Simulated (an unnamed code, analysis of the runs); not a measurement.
# Scatterers in a linear Li chain, part 4 of 4

Which defect blocks the current most, and in which spin?

unnamed code; DFT LDA, plane waves, PAW; relaxation of a chain's period (the session's first sound run).

So far, conductance of the junction (G₀): step 5 (the open system, 15 atoms, spin collinear, defect CN placed …) 1.5e-4.

## (7) Relaxation of the scattering region, 14 atoms

This step: DFT LDA, plane waves, PAW; relaxation of a junction in a chain, ends held (unnamed code).

System of this step: linear Li chain, H set into the chain. The cell holds 14 atoms: 13 Li and 1 H. Its edges and angles: a = 7.500 Å, b = 7.500 Å, c = 39.522 Å, α = 90.0°, β = 90.0°, γ = 90.0°. Regions: held atoms, 7 atoms (7 Li); free atoms, 7 atoms (6 Li and 1 H). Vacuum lies along a and b. The structure's axis is c.

7 atoms at the defect are free to relax, while 7 stay where the perfect chain has them, so that the ends still repeat as a lead.

input.yaml reads:

```yaml
crystal:
  lattice:
    - [7.5, 0.0, 0.0]
    - [0.0, 7.5, 0.0]
    - [0.0, 0.0, 39.52164]
  atoms:
    - { symbol: Li, position: [0.5, 0.5, 0.0] }
    - { symbol: Li, position: [0.5, 0.5, 0.075677022] }
    - { symbol: Li, position: [0.5, 0.5, 0.151354043] }
    - { symbol: Li, position: [0.5, 0.5, 0.227031065] }
    - { symbol: Li, position: [0.5, 0.5, 0.302708086] }
    - { symbol: Li, position: [0.5, 0.5, 0.378385108] }
    - { symbol: Li, position: [0.5, 0.5, 0.454062129] }
    - { symbol: Li, position: [0.5, 0.5, 0.545937871] }
    - { symbol: Li, position: [0.5, 0.5, 0.621614892] }
    - { symbol: Li, position: [0.5, 0.5, 0.697291914] }
    - { symbol: Li, position: [0.5, 0.5, 0.772968935] }
    - { symbol: Li, position: [0.5, 0.5, 0.848645957] }
    - { symbol: Li, position: [0.5, 0.5, 0.924322978] }
    - { symbol: H, position: [0.5, 0.5, 0.492281697] }
kpoints:
  mp_grid: { grid: [1, 1, 2] }
scf:
  occupations: { method: fermi_dirac, width: 0.05 }
hamiltonian:
  xc: lda
relax:
  constraints: [{ sites: [0, 1, 2, 3, 10, 11, 12] }]
  f_tol: 0.03
  max_steps: 40
```

Launch:

```sh
dft run input.yaml --threads 4 --pin off --max-ram 8192MiB --backend cpu --events-out ev --progress --plain --runs-dir out
```

Numbers of over 12 decimals in the logs are rounded to 6 here.

What it wrote:

```text
[...]
Crystal: 14 atoms, lattice volume = 2223.092 Å³
Basis set: ecut = 420 eV, 43445 PW (Γ)
Bands: 34, of which v1, the nominal top of the filled ones, is band 20 counted from 1 (19 counted from 0)
Symmetry: 8 space group operations
[...]
k-points: 2
[...]
SCF iter   1: F=—  HF=-2623.742244 eV  |F-HF|=—  |Δ(HF+E_count)|=         —  Δρ=2.34e-3  dr2=1.26e0  ethr=1.77e-3  ⟨swp⟩=20.0  Hψ=523  notcnv=0
[...]
SCF iter   7: F=-2623.623071 eV  HF=-2623.623079 eV  |F-HF|=7.92e-6  |Δ(HF+E_count)|=   3.86e-6  Δρ=1.04e-5  dr2=1.34e-5  ethr=5.63e-8  ⟨swp⟩=5.0  Hψ=175  notcnv=0
SCF 1 converged in 7 iterations: F = -2623.623071 eV  dr2 = 1.34e-5
[...]
relax step   1: F+E_penalty+E_count = -2623.62307120 eV  Δ(F+E_penalty+E_count) = +0.000e0 eV  max|allowed force component| = 1.726e0 eV/Å  Δτ_max = 0.0000 Å  (7 SCF iters, dr2 threshold 2.25e-5 eV, accepted)
[...]
SCF iter   1: F=—  HF=-2623.962669 eV  |F-HF|=—  |Δ(HF+E_count)|=         —  Δρ=2.22e-3  dr2=2.31e-1  ethr=8.38e-4  ⟨swp⟩=1.0  Hψ=245  notcnv=0  defer=1
eigensolver tolerance schedule: the retry pair's looser diagonalisation over-reported the residual by 0.45 of it (diagonalisation noise at 0.20 of the residual, at the tolerance the schedule requests for it); recorded, not acted on — ethr = c·dr2/N_el stays at c = 1.0e-1
[...]
SCF iter   2: F=—  HF=-2623.923589 eV  |F-HF|=—  |Δ(HF+E_count)|=   3.91e-2  Δρ=9.18e-4  dr2=1.14e-1  ethr=5.77e-4  ⟨swp⟩=4.0  Hψ=114  notcnv=0  defer=2
[...]
SCF iter   5: F=-2623.910723 eV  HF=-2623.910749 eV  |F-HF|=2.65e-5  |Δ(HF+E_count)|=   6.84e-6  Δρ=3.10e-5  dr2=7.22e-5  ethr=2.50e-7  ⟨swp⟩=3.5  Hψ=175  notcnv=0
SCF 2 converged in 5 iterations: F = -2623.910723 eV  dr2 = 7.22e-5
relax step   2: F+E_penalty+E_count = -2623.91072291 eV  Δ(F+E_penalty+E_count) = -2.877e-1 eV  max|allowed force component| = 7.531e-1 eV/Å  Δτ_max = 0.1901 Å  (5 SCF iters, dr2 threshold 1.00e-4 eV, accepted)
SCF iter   1: F=—  HF=-2623.968452 eV  |F-HF|=—  |Δ(HF+E_count)|=         —  Δρ=1.13e-3  dr2=5.48e-2  ethr=1.19e-3  ⟨swp⟩=3.0  Hψ=142  notcnv=0  defer=2
[...]
SCF iter   5: F=-2623.957930 eV  HF=-2623.957933 eV  |F-HF|=2.20e-6  |Δ(HF+E_count)|=   1.13e-5  Δρ=1.26e-5  dr2=1.11e-5  ethr=8.86e-8  ⟨swp⟩=4.0  Hψ=178  notcnv=0
SCF 3 converged in 5 iterations: F = -2623.957930 eV  dr2 = 1.11e-5
relax step   3: F+E_penalty+E_count = -2623.95793047 eV  Δ(F+E_penalty+E_count) = -4.721e-2 eV  max|allowed force component| = 1.486e-2 eV/Å  Δτ_max = 0.0896 Å  (5 SCF iters, dr2 threshold 3.55e-5 eV, accepted)
[...]
SCF iter   4: F=-2623.957934 eV  HF=-2623.957934 eV  |F-HF|=7.99e-9  |Δ(HF+E_count)|=   2.41e-8  Δρ=7.17e-7  dr2=3.96e-8  ethr=2.50e-10  ⟨swp⟩=4.0  Hψ=209  notcnv=0
SCF 4 converged in 4 iterations: F = -2623.957934 eV  dr2 = 3.96e-8
relax step   4: F+E_penalty+E_count = -2623.95793358 eV  Δ(F+E_penalty+E_count) = -3.109e-6 eV  max|allowed force component| = 1.478e-2 eV/Å  Δτ_max = 0.0000 Å  (4 SCF iters, accepted)
SCF converged after 4 iterations
Free energy (F): -2623.957934 eV
[...]
Internal energy: -2623.888126 eV  (E = F + TS)
E sigma→0 (E₀):  -2623.923030 eV
Entropy (-TS):   -0.069807 eV (-4.986 meV/atom)
Fermi energy:    -2.807680 eV
[...]
--- Forces (eV/Å), atoms counted from 1 ---
  atom   1  Li    -0.00000000     0.00000000     0.00004175
  atom   2  Li     0.00000000     0.00000000     0.00021341
  atom   3  Li     0.00000000     0.00000000     0.00032698
  atom   4  Li     0.00000000     0.00000000     0.02220192
  atom   5  Li     0.00000000     0.00000000    -0.00407857
  atom   6  Li     0.00000000     0.00000000     0.00601370
  atom   7  Li     0.00000000     0.00000000    -0.01337787
  atom   8  Li    -0.00000000     0.00000000     0.01478238
  atom   9  Li    -0.00000000     0.00000000     0.00216902
  atom  10  Li     0.00000000     0.00000000    -0.00925091
  atom  11  Li    -0.00000000     0.00000000    -0.02670089
  atom  12  Li    -0.00000000     0.00000000    -0.00012964
  atom  13  Li     0.00000000     0.00000000    -0.00031174
  atom  14  H     -0.00000000     0.00000000     0.00811574
  max |Σ_I F_I| component: 1.53e-5 eV/Å
--- Relaxed structure (4 steps of the walk, 4 accepted, 0 SCFs on fresh bases) ---
  F+E_penalty+E_count = -2623.95793358 eV   max|allowed force component| = 1.478e-2 eV/Å
  atoms:
    - { symbol: Li, position: [0.5, 0.5, 0.0] }
    - { symbol: Li, position: [0.5, 0.5, 0.075677022] }
    - { symbol: Li, position: [0.5, 0.5, 0.151354043] }
    - { symbol: Li, position: [0.5, 0.5, 0.227031065] }
    - { symbol: Li, position: [0.5, 0.5, 0.303546] }
    - { symbol: Li, position: [0.5, 0.5, 0.379657] }
    - { symbol: Li, position: [0.5, 0.5, 0.457623] }
    - { symbol: Li, position: [0.5, 0.5, 0.541139] }
    - { symbol: Li, position: [0.5, 0.5, 0.619499] }
    - { symbol: Li, position: [0.5, 0.5, 0.696317] }
    - { symbol: Li, position: [0.5, 0.5, 0.772969] }
    - { symbol: Li, position: [0.5, 0.5, 0.848645957] }
    - { symbol: Li, position: [0.5, 0.5, 0.924322978] }
    - { symbol: H, position: [0.5, 0.5, 0.499360] }
```

It took 13 s on 4 threads of Intel Xeon Platinum 8259CL at 2.50GHz (Skylake/Cascade Lake), shared host; peak memory 1.5 GiB.

Step by step:

```tsv
step	energy less that of the first step (eV)	largest force component (eV/Å)
1	0.0000	1.7255
2	-0.2877	0.7531
3	-0.3349	0.0149
4	-0.3349	0.0148
```

Forces are held to the 8 operations that the run works with; a distortion that breaks them can't arise in this run.

The atoms that moved most (Å):

```tsv
atom	dx	dy	dz	length
H14	0.000	0.000	0.280	0.280
Li8	0.000	0.000	-0.190	0.190
Li7	0.000	0.000	0.141	0.141
Li9	0.000	0.000	-0.084	0.084
Li6	0.000	0.000	0.050	0.050
Li10	0.000	0.000	-0.039	0.039
Li5	0.000	0.000	0.033	0.033
```

This step gave:

- energy at zero smearing: -2623.9230 eV

The largest force component on a free atom ends at 0.015 eV/Å, under the limit of 0.03. H ends nearest to Li at 1.65 Å and Li at 1.65 Å.

## (8) The open system, 14 atoms, spin none, defect H set into the chain

This step: DFT LDA, plane waves, PAW; transmission of a junction in a chain (unnamed code).

The transmission is computed for this geometry, without spin, unlike the transmission run before.

input.yaml reads:

```yaml
crystal:
  lattice:
    - [7.5, 0.0, 0.0]
    - [0.0, 7.5, 0.0]
    - [0.0, 0.0, 39.52164]
  atoms:
    - { symbol: Li, position: [0.5, 0.5, 0.0] }
    - { symbol: Li, position: [0.5, 0.5, 0.075677022] }
    - { symbol: Li, position: [0.5, 0.5, 0.151354043] }
    - { symbol: Li, position: [0.5, 0.5, 0.227031065] }
    - { symbol: Li, position: [0.5, 0.5, 0.3035459562] }
    - { symbol: Li, position: [0.5, 0.5, 0.3796571029] }
    - { symbol: Li, position: [0.5, 0.5, 0.4576232953] }
    - { symbol: Li, position: [0.5, 0.5, 0.5411392122] }
    - { symbol: Li, position: [0.5, 0.5, 0.6194990126] }
    - { symbol: Li, position: [0.5, 0.5, 0.6963168627] }
    - { symbol: Li, position: [0.5, 0.5, 0.772968935] }
    - { symbol: Li, position: [0.5, 0.5, 0.848645957] }
    - { symbol: Li, position: [0.5, 0.5, 0.924322978] }
    - { symbol: H, position: [0.5, 0.5, 0.4993602751] }
kpoints:
  mp_grid: { grid: [1, 1, 4] }
scf:
  occupations: { method: fermi_dirac, width: 0.05 }
hamiltonian:
  xc: lda
output:
  transmission:
    e_range: [-2, 2]
    de: 0.035
    kmesh: [1, 1]
    reduced_basis: true
    leads: [[12, 0]]
  dos: { projected: true, e_range: [-4, 3] }
  write_potential: true
  write_density: true
  volumetric_format: npy
```

What it wrote:

```text
[...]
Crystal: 14 atoms, lattice volume = 2223.092 Å³
Basis set: ecut = 420 eV, 43445 PW (Γ)
Bands: 34, of which v1, the nominal top of the filled ones, is band 20 counted from 1 (19 counted from 0)
Symmetry: 8 space group operations
[...]
k-points: 3 of 4 (time reversal used)
[...]
SCF iter   1: F=—  HF=-2624.079853 eV  |F-HF|=—  |Δ(HF+E_count)|=         —  Δρ=2.48e-3  dr2=7.98e-1  ethr=1.77e-3  ⟨swp⟩=20.0  Hψ=923  notcnv=0
[...]
SCF iter  10: F=-2623.957938 eV  HF=-2623.957938 eV  |F-HF|=1.42e-8  |Δ(HF+E_count)|=   3.20e-9  Δρ=3.92e-7  dr2=2.44e-8  ethr=2.50e-10  ⟨swp⟩=26.0  Hψ=438  notcnv=0
SCF 1 converged in 10 iterations: F = -2623.957938 eV  dr2 = 2.44e-8
[...]
transmission: 49 of 294 steps passed
transmission: 98 of 294 steps passed
[...]
transmission: 294 of 294 steps passed
SCF converged after 10 iterations
Free energy (F): -2623.957938 eV
[...]
Internal energy: -2623.888137 eV  (E = F + TS)
E sigma→0 (E₀):  -2623.923037 eV
Entropy (-TS):   -0.069802 eV (-4.986 meV/atom)
Fermi energy:    -2.807682 eV
[...]
--- Band table (eV) ---
  k-point 0: bands = [... 16 lower, -3.3970, -3.2729, -3.1069, -2.9172, -2.6992, -2.4566, -2.1945, -1.9362, ... 10 higher]
  k-point 1: bands = [... 16 lower, -3.3979, -3.2714, -3.1087, -2.9151, -2.7011, -2.4553, -2.1950, -1.9365, ... 10 higher]
  k-point 2: bands = [... 16 lower, -3.3989, -3.2699, -3.1106, -2.9131, -2.7030, -2.4539, -2.1956, -1.9367, ... 10 higher]
--- Transmission ---
  basis      : 497 plane waves across, 49 finite elements along
  points     : 1, standing for a mesh of 1 x 1
[...]
filled         : 12.6 meV over the level at which it is neutral
    channels       : 1.000000e0 a spin
[...]
junction   : crystal 0 to crystal 0, 1.50 to 38.03 Å
    transmission   : 9.220555e-4 a spin
    error estimate : 4.220486e-7 a spin from the reduction of the transverse basis, at the most 1.167695e-3 at 1.955000 eV
    conductance    : 1.2444e11 S/m² at 300 K (1.2418e11 on every other energy)
[...]
resistance     : 8.0289e0 Ω µm² beyond half of each lead's own
```

Wall time 31 s (4 threads); peak memory 1.5 GiB; 1.9 min of CPU time.

This step gave:

```
transmission at the energy nearest the Fermi level, one spin : 9.22e-4
step of the lead's Hamiltonian                               : 48.5 meV
conductance of the junction                                  : 9.03e-4 G₀
```

Transmission, one spin against energy, zero at the Fermi level:

```tsv
energy (eV)	transmission, one spin
-2.000	0
-1.790	0
-1.615	0
-1.405	0
-1.195	0
-0.985	0
-0.810	0
-0.600	6.8e-4
-0.390	0.00105
-0.215	0.00105
-0.005	9.2e-4
0.205	4.8e-4
0.415	2.0e-4
0.590	5.8e-5
0.800	1.8e-7
1.010	5.7e-5
1.185	1.0e-4
1.395	0
1.605	0
1.815	0.443
```

The open channels of the lead, one spin by energy, zero at the Fermi level:

```tsv
energy (eV)	open channels of the lead, one spin
-2.00	0
-1.90	0
-1.79	0
-1.69	0
-1.58	0
-1.48	0
-1.37	0
-1.23	0
-1.12	0
-1.02	0
-0.92	0
-0.81	0
-0.70	1
-0.60	1
-0.49	1
-0.39	1
-0.28	1
-0.18	1
-0.07	1
-0.01	1
0.07	1
0.17	1
0.28	1
0.38	1
0.48	1
0.59	1
0.69	1
0.80	1
0.91	1
1.01	1
1.11	1
1.22	1
1.36	0
1.47	0
1.57	0
1.68	0
1.78	2
1.89	2
1.99	2
```

Projected DOS an atom over height of the atomic layer and energy from the Fermi level. Layers: Li Li Li Li Li Li Li H Li Li Li Li Li Li (hydrogen named only where alone); broadened by a Gaussian of 0.15 eV, since few k-points sample the long cell.

Ten even steps from '_' (0.00 states/eV) to '@' (3.12 states/eV), each cell a mean:
```
____________________________
....________..__..________..
__......____..__..____......
......::..__::__::__..::....
..::....::__..__..__--....::
::..::..::....__....::..::..
::::..--..--..__..--..--..::
--------::++..__..++::------
========++==______==++======
::::::::::..______....::::::
____________________________
____________________________
____________________________
____________________________
____________________________
____________________________
____________________________
______________..____________
____________..@@..__________
____________..%%..__________
____________________________
____________________________
```
Columns: height of the atomic layer (Å) from 0 to 36.5 (not evenly spaced); rows upwards: energy from the Fermi level (eV) from -3.98 to 1.47.

The conductance is 9.0e-4 G₀, with 1 channel a spin open in the lead. The lead's Hamiltonian steps by 48.5 meV, which the program calls too much for a lead. The largest term of the program's error estimate is 21 %.

## (9) Landauer integrals, 14 atoms

This step: Landauer integrals over the computed T(E), interpolated linearly between its energies (analysis of the runs above).

This step gave:

| Item | Value |
| --- | --- |
| conductance at 300 K, interpolated from T(E) | 9.03e-4 G₀ |
| thermopower at 300 K | 15.19 μV/K |
| Lorenz number over L0 | 0.9618 |

T(E) held rigid; rough near sharp steps of T(E). Conductance at 300 K against shift of the leads' level:

shift of the leads' level (eV), log10 conductance at 300 K (G₀) and a bar from the least value:
```
   -0.800       -4.6 #
   -0.700       -3.5 ###############
   -0.600       -3.2 ####################
   -0.500       -3.0 ######################
   -0.400       -3.0 ######################
   -0.300       -3.0 ######################
   -0.200       -3.0 ######################
   -0.100       -3.0 ######################
    0.000       -3.0 ######################
    0.100       -3.2 ####################
    0.200       -3.3 ##################
    0.350       -3.6 ###############
    0.450       -3.8 ############
    0.550       -4.1 ########
    0.650       -4.5 ###
    0.900       -4.7 
    1.000       -4.3 ######
    1.100       -4.1 ########
    1.200       -4.0 #########
    1.300       -4.2 #######
    1.550       -4.1 ########
    1.650       -2.4 ##############################
```

T(E) held rigid; rough near sharp steps of T(E). Table of thermopower at 300 K by shift of the leads' level:

```tsv
shift of the leads' level (eV)	thermopower at 300 K (μV/K)
-0.800	-308
-0.700	-101
-0.600	-36.3
-0.500	-14.8
-0.400	-0.235
-0.300	-0.242
-0.200	-1.54
-0.100	5.10
0.000	15.2
0.100	22.2
0.200	25.6
0.350	31.8
0.450	41.4
0.550	58.6
0.650	94.0
0.900	-101
1.000	-49.3
1.100	-21.3
1.200	4.27
1.300	78.4
1.550	-786
1.650	-474
```

The two levels move by half the bias each and T(E) is held rigid. Current from the zero-bias T(E) against bias:

```tsv
bias (V)	current from the zero-bias T(E) (μA)
0.000	0
0.100	0.00697
0.200	0.0138
0.300	0.0204
0.400	0.0265
0.500	0.0324
0.600	0.0378
0.700	0.0430
0.800	0.0480
0.900	0.0528
1.000	0.0573
1.100	0.0612
1.200	0.0644
1.300	0.0668
1.400	0.0685
1.500	0.0692
1.600	0.0695
1.700	0.0695
1.800	0.0696
1.900	0.0697
2.000	0.0699
```

The thermopower is 15.2 μV/K. The Lorenz ratio is 0.96, where the Wiedemann-Franz law gives 1. Moving the level by up to 0.1 eV either way gives 5.1 to 22 μV/K.

## (10) Outcome

| Property | Result |
| --- | --- |
| conductance of the perfect wire | 1.000 G₀ |
| conductance, CN placed at the side, top site | 1.5e-4 G₀ |
| thermopower, CN placed at the side, top site | -56.5 μV/K |
| conductance, H set into the chain | 9.0e-4 G₀ |
| thermopower, H set into the chain | 15.2 μV/K |

**Reading.** The lowest conductance comes with CN placed at the side, top site (1.5e-4 G₀) and the highest with H set into the chain (9.0e-4 G₀). With H set into the chain, 0 % of the conductance of that run's own lead (1.000 G₀) is left, so it blocks most of the current. Transport is coherent and elastic here: the atoms are frozen, so scattering by vibrations plays no part. With CN placed at the side, top site the wire is cut, so that conductance is tunnelling through vacuum and no measure of the defect's scattering. In 2 runs the program finds the step of the lead's Hamiltonian too large, so longer leads may change the transmission. The box is narrow for bonds this long, so the chain feels its sideways images. One term of the program's error estimate for a conductance, of a junction or of the perfect wire, reaches 48 % in this session. The program marked the mesh across the current as unconverged: one point across may be too few, as where atoms come near their images or a face has no vacuum. The lead's cell of one atom keeps the chain straight and evenly spaced; a zigzag or dimerised form may lie lower. A relaxation stopped at its step or time limit before it met its force limit, and the later steps went on from its last geometry, which is not a minimum.

[Logs are printed without paths, hosts, clocks, repeated set-up lines and the standing remarks that a program may print on its own settings, such as how far it seeks lower states.]

[Hosts, paths, dates, database ids (printed as entryN), source tags and the programs' standing remarks are cut or masked in the printed files.]
